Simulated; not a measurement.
# B in place of C at several sites of C(110) slab, H on both faces (240 atoms): runs compared

Aim: make B in place of C at several sites of C(110) slab, H on both faces (240 atoms), relax each, and compare their energies.

Computed with an electronic-structure code: Kohn-Sham DFT, PBE+D3(BJ), PAW (set soft_2), plane waves.

**1. The cell as built**

The cell holds 240 atoms: 180 C and 60 H. Cell: a = 12.611 Å, b = 10.701 Å, c = 18.086 Å, α = 90.0°, β = 90.0°, γ = 90.0°. It derives from C (diamond-structure). Diamond-structure C (a = 3.567 Å), (110) slab of 6 atomic planes, 5 x 3 surface cells, H on the broken bonds of both faces, 10 Å of vacuum; displaced by a Gaussian of 0.02 Å. Regions: slab, 180 atoms (180 C); hydrogen, 60 atoms (60 H). Vacuum lies along c.

What the set-up can't give: Sampling is at Γ alone, for a cell whose shortest periodic width is 11 Å.

**2. The reference run**

The reference is a single point at the end of the relaxation.

Every defect cell starts from the geometry of this run and is relaxed in the fixed cell.

Its input, with most atom lines left out:

```yaml
crystal:
  lattice:
    - [12.61125, 0.0, 0.0]
    - [0.0, 10.701, 0.0]
    - [0.0, 0.0, 18.08559]
  atoms:
    - { symbol: C, position: [0.89988, 0.1656, 0.3275] }
    - { symbol: C, position: [0.99983, 0.08578, 0.32749] }
    - { symbol: C, position: [0.99986, 0.00044, 0.39561] }
    - { symbol: C, position: [0.89986, 0.25103, 0.39558] }
    - { symbol: C, position: [0.89982, 0.16744, 0.4653] }
    - { symbol: C, position: [0.99983, 0.08402, 0.46532] }
    - { symbol: C, position: [0.99984, 0.00073, 0.53484] }
    [... atom lines 8 to 240 left out ...]
kpoints:
  mp_grid: { grid: [1, 1, 1] }
hamiltonian:
  xc: pbe
  dispersion: d3bj
scf:
  occupations: { method: gaussian, width: 0.025 }
output:
  forces: true
  populations: true
  dos:
    method: { smearing: { sigma: 0.08 } }
    de: 0.1
    projected:
      site_lists:
        C: [C]
        H: [H]
        hydrogen: [180, 181, 182, 183, 184, 185, 186, 187, 188, 189, 190, 191, 192, 193, 194, 195, 196, 197, 198, 199, 200, 201, 202, 203, 204, 205, 206, 207, 208, 209, 210, 211, 212, 213, 214, 215, 216, 217, 218, 219, 220, 221, 222, 223, 224, 225, 226, 227, 228, 229, 230, 231, 232, 233, 234, 235, 236, 237, 238, 239]
  eigenvalues: true
  write_density: true
  write_potential: true
  volumetric_format: npy
  elf: true
```

```
free energy per atom   : -192.2588 eV/atom
r.m.s. force component : 0.00689 eV/Å
```

Filled and empty levels are parted by 2.22 eV at Γ alone; the mesh holds the band edges only if they fold onto it, so the gap at this level can be narrower or closed, and states at the surface or the caps may set it.

**3. The runs**

Each row is one run, on 4 threads of Arm Neoverse V1, shared host. The free energy is the program's total, comparable only between runs with the same functional, potentials and atoms.

```
                                 run  atoms    outcome  ionic steps, all passes  free energy (eV)     time  host memory (GiB)
           Single point at the start    240  converged                        -        -46134.909     39 s                3.7
                          Relaxation    240  converged                        4        -46142.117  2.2 min                3.7
Single point at the relaxed geometry    240  converged                        -        -46142.116     92 s                3.7
           B on a site of C, site C1    240  converged                        4        -46045.721   12 min                6.9
         B on a site of C, site C174    240  converged                        4        -46046.059   11 min                6.9
         B on a site of C, site C118    240  converged                        4        -46045.984   11 min                6.9
```

In some runs the program notes that the exchange-correlation potential is rough where the density is thin and starting moments were not kept.

The surroundings of site C174, the cheapest one, after relaxation, nearest first, numbered as they follow in the input and with coordinates relative to it.

```
atom      x      y      z  distance (Å)  bonds
B174   0.00  -0.02  -0.01          0.02      4
C175   0.00  -0.91   1.29          1.58      4
 C65   1.29   0.93   0.00          1.59      4
C173  -1.29   0.93   0.00          1.59      4
C171   0.00  -0.92  -1.31          1.60      4
 C66   2.52   0.00   0.00          2.52      4
 C68   1.27   1.78   1.25          2.52      4
C170   0.00   0.01  -2.52          2.52      4
C162  -2.52   0.00   0.00          2.52      4
C176  -1.27   1.78   1.25          2.52      4
```

The column of bonds counts only the pairs C-C within 1.85 Å, C-H within 1.34 Å, C-B within 1.95 Å; other neighbours, such as metal atoms beside each other in a compound, aren't counted, and periodic images can show an atom twice.

**4. The sites compared**

All these cells hold the same atoms, so their energies can be compared with no chemical potential.

```
site  neighbours  mean distance (Å)  atoms within 6 Å  energy over the best site (eV)  before relaxation (eV)  gain on relaxing (eV)
C174          C4               1.54               154                            0.00                    0.00                   0.24
C118          C4               1.54               137                            0.07                    0.15                   0.32
  C1         HC3               1.42               115                            0.34                    0.68                   0.59
```

Neighbours are those of the relaxed host within 1.85 Å (C-C), 1.34 Å (C-H); other pairs aren't counted.

**5. What came out**

The cheapest site is C174 (4 neighbours, C4); the dearest, C1 (4 neighbours, HC3), costs 0.34 eV more. Sites with the same first shell differ by up to 0.07 eV, from their geometry, farther neighbours or both. Relaxation gains 0.24 to 0.59 eV and leaves the best site the same.

Caveats: Defects are neutral and interact with their images. The reference ran with gaussian smearing of 0.025 eV, but 3 of the 3 defect cells with fermi-dirac smearing of 0.025 eV, spin polarised. In the spin-polarised runs the search for a state of lower energy was switched off. Only 3 of the 180 C sites were tried; unless symmetry makes the others alike to these, a cheaper one may exist.

The DFT runs together took 39 min of wall time.

[Logs are printed without paths, hosts, clocks, repeated set-up lines and the standing remarks that a program may print on its own settings, such as how far it seeks lower states.]

[Hosts, paths, dates, database ids (printed as entryN), source tags and the programs' standing remarks are cut or masked in the printed files.]
